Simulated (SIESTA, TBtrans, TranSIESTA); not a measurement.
# Green-function transport: Na chain with one C atom in line (relaxed at zero bias, lead layers held), part 2 of 2

Which level of theory is enough for the transmission of Na chain with one C atom in line (relaxed at zero bias, lead layers held)? The current runs along the third cell vector; the first and last atoms are layers of the leads.

SIESTA 5.4.2, TranSIESTA 5.4.2 and TBtrans 5.4.2; PBE, numerical atomic orbitals (DZP), PseudoDojo norm-conserving files converted to PSML; other levels are named step by step (the session's first sound run).

So far, transmission at the Fermi level: step 5 (transmission at zero bias, case PBE, DZP) 0.522; step 7 (T(E) at 0 V, case basis TZP) 0.520; step 9 (T(E) at 0 V, case basis TZP, energy shift 0.002 Ry) 0.497. Also open channels of the lead: 1.000 in steps 5, 7 and 9.

## Step 11: Transmission at zero bias, case periodic cell

This step: PBE, numerical atomic orbitals (DZP), PseudoDojo norm-conserving files converted to PSML; Hamiltonian of the periodic cell between leads' self-energies (TBtrans 5.4.2).

Input file TBT.fdf:

```
TS.Voltage 0 eV
TBT.HS DEV.TSHS
%block TBT.k
  1 0 0 0.0
  0 1 0 0.0
  0 0 1 0.0
%endblock TBT.k
%block TBT.Contour.line
  from -2.0125 eV to 2.0125 eV
  delta 0.025 eV
  method mid-rule
%endblock TBT.Contour.line
TBT.T.Bulk true
TBT.DOS.Gf true
TBT.T.Eig 3
TBT.Elecs.Eta 0.0001 eV
TBT.DOS.A true
TBT.Current.Orb true
%include DEV.fdf
```

The run is started by

```console
$ OMP_NUM_THREADS=1 mpirun -n 4 tbtrans TBT.fdf > periodic.tbt0.out
```

The job ended after 0.76 s (4 MPI ranks of Arm Neoverse V1, shared host; peak memory 0.22 GiB).

One spin; set to 0 where a lead has no channel. The transmission by energy, zero at the Fermi level:

```csv
energy (eV),transmission
-2.000,0
-1.900,0
-1.800,0
-1.700,0
-1.600,0
-1.500,0
-1.400,0
-1.300,0
-1.200,0
-1.100,0
-1.000,0
-0.900,0
-0.800,0.928
-0.775,0.928
-0.700,0.885
-0.600,0.784
-0.500,0.679
-0.400,0.591
-0.300,0.522
-0.200,0.468
-0.100,0.425
0.000,0.390
0.100,0.361
0.200,0.335
0.300,0.312
0.400,0.292
0.500,0.274
0.600,0.258
0.700,0.244
0.800,0.231
0.900,0.219
1.000,0.209
1.100,0.200
1.200,0.192
1.300,0.185
1.400,0.179
1.500,0.172
1.600,0.165
1.700,0.157
1.800,0.147
1.900,0.151
2.000,0.136
```

The conductance is 0.391 G0, 25 % under that of the case PBE, DZP. At the Fermi level one eigenchannel carries it, with T = 0.39.

## Step 12: Self-consistent junction, 0 V, case basis SZ

This step: PBE, numerical atomic orbitals (SZ), PseudoDojo norm-conserving files converted to PSML; open system by non-equilibrium Green functions (TranSIESTA 5.4.2).

Changed here: basis SZ. A smaller basis is cheaper as a rule and a larger one more complete; the conductance shows what that is worth. The electrode was run again at this level first.

Input file DEV.fdf:

```
SystemLabel DEV
NumberOfAtoms 11
NumberOfSpecies 2
%block ChemicalSpeciesLabel
  1 11 Na
  2 6 C
%endblock ChemicalSpeciesLabel
LatticeConstant 1.0 Ang
%block LatticeVectors
  9.000000 0.000000 0.000000
  0.000000 9.000000 0.000000
  0.000000 0.000000 33.988400
%endblock LatticeVectors
AtomicCoordinatesFormat Ang
%block AtomicCoordinatesAndAtomicSpecies
  4.500000 4.500000 1.650000 1
  4.500000 4.500000 4.950000 1
  4.500000 4.500000 8.250000 1
  4.500000 4.500000 11.372530 1
  4.500000 4.500000 14.659329 1
  4.500000 4.500000 16.994198 2
  4.500000 4.500000 19.329071 1
  4.500000 4.500000 22.615872 1
  4.500000 4.500000 25.738400 1
  4.500000 4.500000 29.038400 1
  4.500000 4.500000 32.338400 1
%endblock AtomicCoordinatesAndAtomicSpecies
XC.Functional GGA
XC.Authors PBE
PAO.BasisSize SZ
PAO.EnergyShift 0.01 Ry
PAO.SplitNorm 0.15
Mesh.Cutoff 300 Ry
ElectronicTemperature 300 K
Spin non-polarized
MaxSCFIterations 200
SCF.MustConverge true
SCF.DM.Tolerance 0.002
SCF.H.Tolerance 0.03 eV
TS.SCF.DM.Tolerance 0.0001
TS.SCF.H.Tolerance 2.205e-04 Ry
SCF.Mixer.Method Pulay
SCF.Mixer.Weight 0.1
SCF.Mixer.History 10
WriteMullikenPop 1
%block kgrid.MonkhorstPack
  1 0 0 0.0
  0 1 0 0.0
  0 0 5 0.0
%endblock kgrid.MonkhorstPack
%block TS.Elecs
  Left
  Right
%endblock TS.Elecs
%block TS.Elec.Left
  HS ELEC.TSHS
  DM-init bulk
  chemical-potential Left
  semi-inf-direction -A3
  electrode-position 1
  bulk true
  Eta 0.0001 eV
  Out-of-core true
  tbt.Out-of-core false
%endblock TS.Elec.Left
%block TS.Elec.Right
  HS ELEC.TSHS
  DM-init bulk
  chemical-potential Right
  semi-inf-direction +A3
  electrode-position end -1
  bulk true
  Eta 0.0001 eV
  Out-of-core true
  tbt.Out-of-core false
%endblock TS.Elec.Right
%block TS.ChemPots
  Left
  Right
%endblock TS.ChemPots
%block TS.ChemPot.Left
  mu V/2
  contour.eq
    begin
      C-Left
      T-Left
    end
%endblock TS.ChemPot.Left
%block TS.Contour.C-Left
  part circle
  from -80.0 eV + V/2 to -10 kT + V/2
  points 40
  method g-legendre
%endblock TS.Contour.C-Left
%block TS.Contour.T-Left
  part tail
  from prev to inf
  points 10
  method g-fermi
%endblock TS.Contour.T-Left
%block TS.ChemPot.Right
  mu -V/2
  contour.eq
    begin
      C-Right
      T-Right
    end
%endblock TS.ChemPot.Right
%block TS.Contour.C-Right
  part circle
  from -80.0 eV - V/2 to -10 kT - V/2
  points 40
  method g-legendre
%endblock TS.Contour.C-Right
%block TS.Contour.T-Right
  part tail
  from prev to inf
  points 10
  method g-fermi
%endblock TS.Contour.T-Right
TS.Elecs.Neglect.Principal true
TS.Contours.Eq.Pole 2.5 eV
%block TS.Contours.nEq
  neq
%endblock TS.Contours.nEq
%block TS.Contour.nEq.neq
  part line
  from -|V|/2 - 5 kT to |V|/2 + 5 kT
  delta 0.02 eV
  method mid-rule
%endblock TS.Contour.nEq.neq
SaveElectrostaticPotential true
DM.UseSaveDM true
SolutionMethod transiesta
TS.Voltage 0 eV
TS.SCF.dQ.Converge false
TS.Contours.nEq.Eta 0.005 eV
```

The run is started by

```console
$ OMP_NUM_THREADS=1 mpirun -n 4 siesta DEV.fdf > sz.scf0.out
```

It took 2.3 min on 4 MPI ranks; peak memory 1.1 GiB.

The open region is not held to a fixed charge; it ends 0.090 electron over neutrality, which can shift levels.

## Step 13: T(E) at 0 V, case basis SZ

This step: PBE, numerical atomic orbitals (SZ), PseudoDojo norm-conserving files converted to PSML; open system by non-equilibrium Green functions (TBtrans 5.4.2).

Edit TBT.fdf of step 11 so:

```diff
@@ -1,3 +1,2 @@
 TS.Voltage 0 eV
-TBT.HS DEV.TSHS
 %block TBT.k
```

The run is started by

```console
$ OMP_NUM_THREADS=1 mpirun -n 4 tbtrans TBT.fdf > sz.tbt0.out
```

The job ended after 0.67 s (4 MPI ranks; peak memory 0.22 GiB).

One spin; set to 0 where a lead has no channel. The transmission by energy, zero at the Fermi level:

```csv
energy (eV),transmission
-2.000,0
-1.900,0
-1.800,0
-1.700,0
-1.600,0
-1.500,0
-1.400,0
-1.300,0
-1.200,0
-1.100,0
-1.000,0
-0.900,0.0328
-0.800,0.118
-0.700,0.264
-0.600,0.452
-0.500,0.603
-0.400,0.668
-0.375,0.672
-0.300,0.659
-0.200,0.603
-0.100,0.525
0.000,0.448
0.100,0.382
0.200,0.332
0.300,0.295
0.400,0.269
0.500,0.252
0.600,0.242
0.700,0.238
0.800,0.239
0.900,0.243
1.000,0.251
1.100,0.262
1.200,0.276
1.300,0.292
1.400,0.310
1.500,0.329
1.600,0.350
1.700,0.371
1.800,0.394
1.900,0.416
2.000,0.439
```

The conductance is 0.449 G0, 14 % under that of the case PBE, DZP. At the Fermi level one eigenchannel carries it, with T = 0.45.

## Step 14: Levels compared

This step: transmission of one junction over levels of basis, functional and code, with cost (SIESTA post-processed).

The levels are set side by side. They share one geometry, unless a row names other leads, so they differ by the settings that each row names.

Times from shared hosts. Ladder, by row:

```csv
level,program,"T at E_F, sum over listed spins",conductance (G0),r.m.s. of T(E) from the first row,"core-minutes, all zero-bias steps"
"PBE, DZP",TBtrans,0.5217,0.5203,0,3.5
basis TZP,TBtrans,0.52,0.5186,0.01755,3.41
"basis TZP, energy shift 0.002 Ry",TBtrans,0.4968,0.4955,0.07988,8.75
periodic cell,TBtrans,0.3901,0.3908,0.1167,2.34
basis SZ,TBtrans,0.4478,0.4491,0.1446,9.32
```

1e-10 stands for smaller values and for energies where a level's lead has no channel. The transmission by energy, zero at the Fermi level:

```csv
energy (eV),"PBE, DZP",basis TZP,"basis TZP, energy shift 0.002 Ry",periodic cell,basis SZ
-2.000,1.0e-10,1.0e-10,1.0e-10,1.0e-10,1.0e-10
-1.900,1.0e-10,1.0e-10,1.0e-10,1.0e-10,1.0e-10
-1.800,1.0e-10,1.0e-10,1.0e-10,1.0e-10,1.0e-10
-1.700,1.0e-10,1.0e-10,1.0e-10,1.0e-10,1.0e-10
-1.600,1.0e-10,1.0e-10,1.0e-10,1.0e-10,1.0e-10
-1.500,1.0e-10,1.0e-10,1.0e-10,1.0e-10,1.0e-10
-1.400,1.0e-10,1.0e-10,1.0e-10,1.0e-10,1.0e-10
-1.300,1.0e-10,1.0e-10,1.0e-10,1.0e-10,1.0e-10
-1.200,1.0e-10,1.0e-10,1.0e-10,1.0e-10,1.0e-10
-1.100,1.0e-10,1.0e-10,1.0e-10,1.0e-10,1.0e-10
-1.000,1.0e-10,1.0e-10,1.0e-10,1.0e-10,1.0e-10
-0.900,1.0e-10,1.0e-10,1.0e-10,1.0e-10,0.0328
-0.850,0.786,0.920,0.320,0.843,0.0686
-0.825,0.968,0.885,0.736,0.910,0.0913
-0.800,0.754,0.658,0.983,0.928,0.118
-0.775,0.601,0.530,0.970,0.928,0.148
-0.700,0.439,0.407,0.715,0.885,0.264
-0.600,0.435,0.417,0.594,0.784,0.452
-0.500,0.496,0.485,0.573,0.679,0.603
-0.400,0.566,0.559,0.578,0.591,0.668
-0.300,0.612,0.608,0.584,0.522,0.659
-0.225,0.620,0.618,0.579,0.480,0.620
-0.200,0.618,0.616,0.575,0.468,0.603
-0.100,0.584,0.582,0.546,0.425,0.525
0.000,0.522,0.520,0.497,0.390,0.448
0.100,0.448,0.446,0.437,0.361,0.382
0.200,0.378,0.376,0.377,0.335,0.332
0.300,0.318,0.316,0.323,0.312,0.295
0.400,0.271,0.269,0.280,0.292,0.269
0.500,0.236,0.234,0.247,0.274,0.252
0.600,0.211,0.209,0.223,0.258,0.242
0.700,0.193,0.192,0.207,0.244,0.238
0.800,0.181,0.180,0.196,0.231,0.239
0.900,0.174,0.173,0.191,0.219,0.243
1.000,0.170,0.170,0.189,0.209,0.251
1.100,0.170,0.170,0.190,0.200,0.262
1.200,0.172,0.172,0.194,0.192,0.276
1.300,0.176,0.177,0.199,0.185,0.292
1.400,0.182,0.182,0.206,0.179,0.310
1.500,0.188,0.189,0.212,0.172,0.329
1.600,0.194,0.195,0.217,0.165,0.350
1.700,0.198,0.199,0.220,0.157,0.371
1.800,0.198,0.198,0.218,0.147,0.394
1.900,0.192,0.192,0.212,0.151,0.416
2.000,0.175,0.175,0.199,0.136,0.439
```

## Step 15: Self-consistent junction, 0 V: circle = 10

This step: PBE, numerical atomic orbitals (DZP), PseudoDojo norm-conserving files converted to PSML; open system by non-equilibrium Green functions (TranSIESTA 5.4.2).

Changed here: circle 10. The number of points on the complex contour sets how well the equilibrium density is summed.

Edit DEV.fdf of step 12 so:

```diff
@@ -29,3 +29,3 @@
 XC.Authors PBE
-PAO.BasisSize SZ
+PAO.BasisSize DZP
 PAO.EnergyShift 0.01 Ry
@@ -91,3 +91,3 @@
   from -80.0 eV + V/2 to -10 kT + V/2
-  points 40
+  points 10
   method g-legendre
@@ -111,3 +111,3 @@
   from -80.0 eV - V/2 to -10 kT - V/2
-  points 40
+  points 10
   method g-legendre
```

The run is started by

```console
$ OMP_NUM_THREADS=1 mpirun -n 4 siesta DEV.fdf > dzp.v0.scf0.out
```

Elapsed: 49 s, on 4 MPI ranks; peak memory 1.2 GiB.

The open region is not held to a fixed charge; it ends 0.10 electron over neutrality, which is much: levels can be shifted.

## Step 16: Transmission at zero bias: circle = 10

This step: PBE, numerical atomic orbitals (DZP), PseudoDojo norm-conserving files converted to PSML; open system by non-equilibrium Green functions (TBtrans 5.4.2).

TBT.fdf is that of step 13.

The run is started by

```console
$ OMP_NUM_THREADS=1 mpirun -n 4 tbtrans TBT.fdf > dzp.v0.tbt0.out
```

Elapsed: 0.82 s, on 4 MPI ranks; peak memory 0.22 GiB.

One spin; set to 0 where a lead has no channel. The transmission by energy, zero at the Fermi level:

```csv
energy (eV),transmission
-2.000,0
-1.900,0
-1.800,0
-1.700,0
-1.600,0
-1.500,0
-1.400,0
-1.300,0
-1.200,0
-1.100,0
-1.000,0
-0.900,0
-0.825,0.963
-0.800,0.742
-0.700,0.430
-0.600,0.428
-0.500,0.490
-0.400,0.562
-0.300,0.610
-0.225,0.620
-0.200,0.618
-0.100,0.585
0.000,0.524
0.100,0.450
0.200,0.379
0.300,0.319
0.400,0.271
0.500,0.236
0.600,0.210
0.700,0.192
0.800,0.180
0.900,0.173
1.000,0.170
1.100,0.169
1.200,0.172
1.300,0.176
1.400,0.182
1.500,0.188
1.600,0.194
1.700,0.198
1.800,0.198
1.900,0.192
2.000,0.176
```

The conductance is 0.522 G0, within 0.5 % of that of the case PBE, DZP. At the Fermi level one eigenchannel carries it, with T = 0.52. By hand: Mott's formula S = −(π²k²T/3e) d ln T/dE has the factor 7.33 µV/K × eV at 300 K; T(−0.05 eV) = 0.5570 and T(+0.05 eV) = 0.4874 give a slope of -1.33 per eV and S ≈ 9.78 µV/K, against 9.50 from the full integral.

## Step 17: Results

```
conductance, PBE, DZP                                                                : 0.520 G₀
conductance, basis TZP                                                               : 0.519 G₀
conductance, basis TZP, energy shift 0.002 Ry                                        : 0.495 G₀
conductance, periodic cell                                                           : 0.391 G₀
conductance, basis SZ                                                                : 0.449 G₀
conductance, circle 10, no harm here                                                 : 0.522 G₀
largest force component left on a free atom in the relaxation shown, at its settings : 0.0193 eV/Å
```

In words: The conductance is 0.520 G0 by PBE, DZP and spans 0.391 (periodic cell) to 0.520 G0 (PBE, DZP) over the 5 levels of the ladder counted here; side tests aren't counted. So the choice matters moderately. In the case PBE, DZP the junction passes 52 % of what the lead's channels allow. Among rungs that give a conductance the cost spans 2.3 to 9.3 core-minutes on shared hosts, where costs within about 30 % count as alike and the number of cycles enters too; among the ladder's rungs the cheapest within 10 % of the conductance by PBE, DZP is basis TZP or PBE, DZP, a match at the Fermi level that need not hold over the whole curve. The open region's charge is off by over 0.1 electron in 3 of the runs shown, so levels there can be shifted. The leads are evenly spaced chains of single atoms, an idealisation: real ones can dimerise or buckle, and some carry moments. Of the session's 20 records, 5 are not shown: repeated electrode runs and relaxations, cycles of the same form as earlier ones, some side tests of settings, or summaries that rest on unsound runs.

[Logs are printed without paths, hosts, clocks, repeated set-up lines and the standing remarks that a program may print on its own settings, such as how far it seeks lower states.]

[Hosts, paths, dates, database ids (printed as entryN), source tags and the programs' standing remarks are cut or masked in the printed files.]
